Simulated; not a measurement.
# Simulated STM of Zr(0001)-c(4x2)-Si, hcp site, part 3 of 3

Wanted: filled- and empty-state images of Zr(0001)-c(4x2)-Si, hcp site.

Plane-wave DFT, PBEsol, built-in PAW (the session's first sound run).

So far, work function, upper face (eV): step 2 (relaxing the slab) 4.80.

**3. Images and spectra (continued)**

Level of this step: plane-wave DFT, PBEsol, built-in PAW; Tersoff-Hamann images.

Band density in the ca plane at fractional y = 0.326, with atoms of Zr and Si within 0.2 Å of it.

Ten steps, logarithmic in the rise over the least value, from '0' (0.00 Å⁻³) to '9' (0.15 Å⁻³), each cell a mean:
```
99888888888899986678887653211000000000000000
98888888777899876678876543221000000000000000
77777887777788766678876544322100000000000000
76667887777777766678876555443210000000000000
76667887777777776778876666654321000000000000
77777877777788777777787777776431000000000000
98888888778899877777788878887532100000000000
99888888888999987666789867998642100000000000
99888888888999987666789866898642100000000000
98888888888999987766789877987542100000000000
87777877777888877777788878876532100000000000
77677887777777777778877777665321000000000000
66667887777777766678876655543210000000000000
77677887777777766678876554432110000000000000
87777887777788766678876544321100000000000000
98888888877899976678877653211000000000000000
99888888888899986678887653211000000000000000
```
Columns run along c (16.0 Å, from fractional 0.34 to 0.93 of the cell), rows up along a (6.5 Å). Atoms in or near the plane, at fractional coordinates: Zr at (0.51, 0.00), Zr at (0.50, 0.50), Si at (0.67, 0.50).

By hand: a state at energy E under a flat barrier decays with κ = 0.512 √(barrier in eV) Å⁻¹. For the window at +0.1 V the mean barrier is 4.82 − (+0.05) = 4.77 eV, so κ = 1.12 Å⁻¹ for states at the zone centre; the fit gives 1.24 Å⁻¹. It is larger, as for states with momentum along the surface, which decay faster.

Over the biases and setpoints the corrugation runs from 0.88 to 1.8 Å.

**4. The same run with other settings**

A run with a changed input: it repeats the earlier run that gave the images with kpoints.mp_grid.grid from [10, 12, 1] to [3, 3, 1]; its output block differs too.

The input, input.yaml:

```yaml
crystal:
  lattice:
    - [6.46, 0.0, 0.0]
    - [0.0, 5.5945241084, 0.0]
    - [0.0, 0.0, 26.9606617917]
  atoms:
    - { symbol: Zr, position: [0.0, 0.33333333, 0.31527416] }
    - { symbol: Zr, position: [0.25, 0.83333333, 0.31527416] }
    - { symbol: Zr, position: [0.5, 0.33333333, 0.31527416] }
    - { symbol: Zr, position: [0.75, 0.83333333, 0.31527416] }
    - { symbol: Zr, position: [0.0, 0.0, 0.41069819] }
    - { symbol: Zr, position: [0.25, 0.5, 0.41069819] }
    - { symbol: Zr, position: [0.5, 0.0, 0.41069819] }
    - { symbol: Zr, position: [0.75, 0.5, 0.41069819] }
    - { symbol: Zr, position: [0.0, 0.3255376205, 0.5057648989] }
    - { symbol: Zr, position: [0.2411500649, 0.8428876203, 0.5076986378] }
    - { symbol: Zr, position: [0.5, 0.3464152292, 0.5027432734] }
    - { symbol: Zr, position: [0.7588499351, 0.8428876203, 0.5076986378] }
    - { symbol: Zr, position: [0.0, 0.0047092248, 0.6023731953] }
    - { symbol: Zr, position: [0.2552597296, 0.4866756311, 0.5953442786] }
    - { symbol: Zr, position: [0.5, 0.0017598501, 0.5962050333] }
    - { symbol: Zr, position: [0.7447402704, 0.4866756311, 0.5953442786] }
    - { symbol: Si, position: [0.5, 0.3284385862, 0.6667247801] }
kpoints:
  mp_grid: { grid: [3, 3, 1] }
hamiltonian:
  xc: pbesol
scf:
  occupations: { method: fermi_dirac, width: 0.05 }
  convergence: { dr2_threshold: 1.0e-09 }
  n_extra_bands: 33
efield:
  axis: 3
  dipole_correction: true
  ramp_position: 0.97
  ramp_width: 0.06
output:
  band_densities: [{ e_range: [-0.5, 0] }, { e_range: [0, 0.5] }]
  write_potential: true
  write_density: true
  volumetric_format: npy
```

Started as:

```console
$ dft run input.yaml --threads 4 --pin off --max-ram 6144MiB --backend cpu --events-out ev --progress --plain --runs-dir out
```

Numbers of over 12 decimals in the logs are rounded to 6 here.

Output:

```text
[...]
Crystal: 17 atoms, lattice volume = 974.375 Å³
Basis set: ecut = 420 eV, 19073 PW (Γ)
Bands: 131, of which v1, the nominal top of the filled ones, is band 98 counted from 1 (97 counted from 0)
Symmetry: 2 space group operations
[...]
k-points: 4 of 9 (time reversal used)
[...]
SCF iter   1: F=—  HF=-66671.839158 eV  |F-HF|=—  |Δ(HF+E_count)|=         —  Δρ=5.25e-3  dr2=3.29e0  ethr=1.77e-3  p=-0.130 e·Å  D=-2.42e-2 V/Å  ΔV_dip=0.65 eV  dr2_dipole=1.36e-1  V_vac-E_F(+/−)=4.89/4.24 eV  ⟨swp⟩=10.0  Hψ=2423  notcnv=0  defer=1
[...]
SCF iter  11: F=-66671.754252 eV  HF=-66671.754252 eV  |F-HF|=1.75e-10  |Δ(HF+E_count)|=  4.95e-10  Δρ=1.28e-7  dr2=2.55e-10  ethr=1.00e-12  p=-0.104 e·Å  D=-1.93e-2 V/Å  ΔV_dip=0.52 eV  dr2_dipole=1.44e-13  V_vac-E_F(+/−)=4.81/4.29 eV  ⟨swp⟩=10.8  Hψ=1925  notcnv=0
SCF 1 converged in 11 iterations: F = -66671.754252 eV  dr2 = 2.55e-10
[...]
WARN: The output density's exchange-correlation potential varies sharply where the density is thin. Do not read a vacuum level from v_tot or v_xc, or from such a field of the output density. On a cell that repeats whose density bears no net charge and no dipole along the vacuum's axis use v_es (v_loc + v_h of the components); under efield.dipole_correction with no amplitude use v_es + v_field, which holds any externa [...]
SCF converged after 11 iterations
Free energy (F): -66671.754252 eV
[...]
Internal energy: -66671.545596 eV  (E = F + TS)
E sigma→0 (E₀):  -66671.649924 eV
Entropy (-TS):   -0.208657 eV (-12.274 meV/atom)
Fermi energy:    2.779934 eV
Dipole field:    D = -0.019289 V/Å  (p = -0.103867 e·Å, saw-weighted, corrected)
Work function:   Φ+ = 4.8149 eV   Φ− = 4.2949 eV
[...]
--- Band table (eV) ---
  k-point 0: bands = [... 94 lower, 2.5283, 2.6952, 2.8328, 2.8358, 2.9973, 3.0310, 3.1538, 3.2545, ... 29 higher]
  k-point 1: bands = [... 94 lower, 2.5626, 2.6820, 2.8585, 2.9337, 3.0129, 3.0738, 3.1421, 3.2711, ... 29 higher]
  k-point 2: bands = [... 94 lower, 2.4279, 2.6641, 2.7169, 2.7594, 2.8429, 2.8497, 2.8953, 2.9355, ... 29 higher]
  k-point 3: bands = [... 94 lower, 2.3495, 2.4320, 2.5255, 2.6586, 2.6910, 2.7901, 2.8581, 2.9624, ... 29 higher]
--- Band densities, each state counted as filled ---
  window                                       electrons  max residual (eV)  cut levels
  e_range: [-0.5, 0]                           10.222222             1.9e-6           0
  e_range: [0, 0.5]                            13.777778             6.1e-6           0
```

It took 48 s on 4 threads of Arm Neoverse N1, shared host; peak memory 2.4 GiB.

```csv
quantity,this run,earlier run,difference
"work function, upper face (eV)",4.815,4.821,-0.0063
"work function, lower face (eV)",4.295,4.285,0.0095
dipole along the normal (e·Å),-0.1039,-0.1070,0.0032
decay constant at -0.5 V (Å⁻¹),1.235,1.235,1.5e-4
"corrugation at -0.5 V, setpoint from 3 Å (Å)",1.913,1.822,0.091
decay constant at +0.5 V (Å⁻¹),1.204,1.208,-0.0038
"corrugation at +0.5 V, setpoint from 3 Å (Å)",1.302,1.409,-0.11
```

What moves beyond 0.01 in its unit (for the dipole 0.5 % and 5e-5 e·Å, for corrugations under 0.1 Å a tenth of their size): corrugation at +0.5 V, setpoint from 3 Å (-0.107 Å), corrugation at -0.5 V, setpoint from 3 Å (+0.091 Å) and dipole along the normal (+0.00316 e·Å).

The change shows in the results, which are not taken further.

**5. Varying the input**

An input spoilt on purpose, to show how the run answers: it repeats the earlier run that gave the images with efield.ramp_position from 0.97 to 0.478, and scf.max_iter set to 75; its output block differs too.

Edit input.yaml of step 4 so:

```diff
@@ -24,3 +24,3 @@
 kpoints:
-  mp_grid: { grid: [3, 3, 1] }
+  mp_grid: { grid: [10, 12, 1] }
 hamiltonian:
@@ -31,2 +31,3 @@
   n_extra_bands: 33
+  max_iter: 75
 efield:
@@ -34,3 +35,3 @@
   dipole_correction: true
-  ramp_position: 0.97
+  ramp_position: 0.478
   ramp_width: 0.06
```

Output:

```text
scf.n_extra_bands = 33 over 98 filled bands (N_el = 196.0): the run solves 131 bands
Engine: dft, aarch64-unknown-linux-gnu
Pseudopotentials: kind: paw
Pseudopotential: Zr, paw, valence charge 12, recommended cutoff 420 eV (normal), Zr.paw
Pseudopotential: Si, paw, valence charge 4, recommended cutoff 420 eV (normal), Si.paw
Functional definition: PBEsol
  exchange = pbesol_x
  correlation = pbesol_c
Crystal: 17 atoms, lattice volume = 974.375 Å³
Basis set: ecut = 420 eV, 19073 PW (Γ)
Bands: 131, of which v1, the nominal top of the filled ones, is band 98 counted from 1 (97 counted from 0)
Symmetry: 2 space group operations
Space group: Pm (ITA 6), of the structure as read, at distance tolerance 9.9e-5 Å
k-points: 42 of 120 (time reversal used)
Non-local potential: Zr, projectors of the file, l = 0: 3, l = 1: 2, l = 2: 2, l = 3: 2
Non-local potential: Si, projectors of the file, l = 0: 2, l = 1: 2, l = 2: 2
PAW form: soft (Blöchl's): semilocal exchange-correlation on the pseudo side does not see the compensation charge
PAW frozen core: Zr, regenerated for the run's functional, and the local potential with it (the file was generated under x = pbe(κ = 0.804, μ = 0.219515), c = pbe(β = 0.066725))
PAW frozen core: Si, regenerated for the run's functional, and the local potential with it (the file was generated under x = pbe(κ = 0.804, μ = 0.219515), c = pbe(β = 0.066725))
PAW one-centre angular grid: Zr, 590 points (default); XC on 64 Gauss nodes
PAW one-centre angular grid: Si, 110 points (default); XC on 64 Gauss nodes
Initial density: superposition of atomic densities (neutral atoms: chi_scale 0, normalization atom), corrected by the library's trained network
Initial wavefunctions: pseudopotential atomic-orbital guess
Functional: x = pbesol(κ = 0.804, μ = 0.123457), c = pbesol(β = 0.046)
Error: efield: ion 8 (Zr) at fractional coordinate 0.5058 along the field axis lies inside the sawtooth ramp with 2 of the planes that the density is read on at each end, [0.4676, 0.5484] — the ramp must sit in vacuum (an ion there feels the fictitious reversed slope); set or move the ramp (efield.ramp_position / ramp_width) or move the geometry
```

The job ended after 1.2 s (4 threads; peak memory 2.5 GiB).

The program refused the input before any cycle.

The program's message: “Error: efield: ion 8 (Zr) at fractional coordinate 0.5058 along the field axis lies inside the sawtooth ramp with 2 of the planes that the density is read on at each end, [0.4676, 0.5484] — the ramp m …”

The fault put into the input: the ramp among the atoms.

**6. Summary of results**

| Item | Value |
| --- | --- |
| work function | 4.82 eV |
| filled states, sample bias -0.1 V, setpoint the mean density at 3 Å | corrugation 1.6 Å, highest over Si |
| filled states, sample bias -0.1 V, setpoint the mean density at 4.5 Å | corrugation 1.1 Å, highest over Si |
| filled states, sample bias -0.5 V, setpoint the mean density at 3 Å | corrugation 1.8 Å, highest over Si |
| filled states, sample bias -0.5 V, setpoint the mean density at 4.5 Å | corrugation 1.3 Å, highest over Si |
| filled states, sample bias -1 V, setpoint the mean density at 3 Å | corrugation 1.6 Å, highest over Si |
| filled states, sample bias -1 V, setpoint the mean density at 4.5 Å | corrugation 1.2 Å, highest over Si |
| empty states, sample bias +0.1 V, setpoint the mean density at 3 Å | corrugation 1.6 Å, highest over Si |
| empty states, sample bias +0.1 V, setpoint the mean density at 4.5 Å | corrugation 1.1 Å, highest over Si |
| empty states, sample bias +0.5 V, setpoint the mean density at 3 Å | corrugation 1.4 Å, highest over Si |
| empty states, sample bias +0.5 V, setpoint the mean density at 4.5 Å | corrugation 1.1 Å, highest over Si |
| empty states, sample bias +1 V, setpoint the mean density at 3 Å | corrugation 1.2 Å, highest over Si |
| empty states, sample bias +1 V, setpoint the mean density at 4.5 Å | corrugation 0.88 Å, highest over Si |

**Reading.** The bright spots lie over Si in the filled states and over Si in the empty states, with corrugations from 0.88 to 1.8 Å. Between 3 and 5 Å the density falls as exp(−2κz) with κ from 1.17 to 1.26 Å⁻¹, so the current drops by a factor of 10 to 12 per ångström. Windows of 0.1 eV or less hold few states of the mesh, so their images are sensitive to sampling. The Tersoff-Hamann model takes an s-wave tip and leaves out forces between tip and sample. The in-plane cell was held at the value typed in, not relaxed. Spin-orbit coupling is left out.

[Logs are printed without paths, hosts, clocks, repeated set-up lines and the standing remarks that a program may print on its own settings, such as how far it seeks lower states.]

[Hosts, paths, dates, database ids (printed as entryN), source tags and the programs' standing remarks are cut or masked in the printed files.]
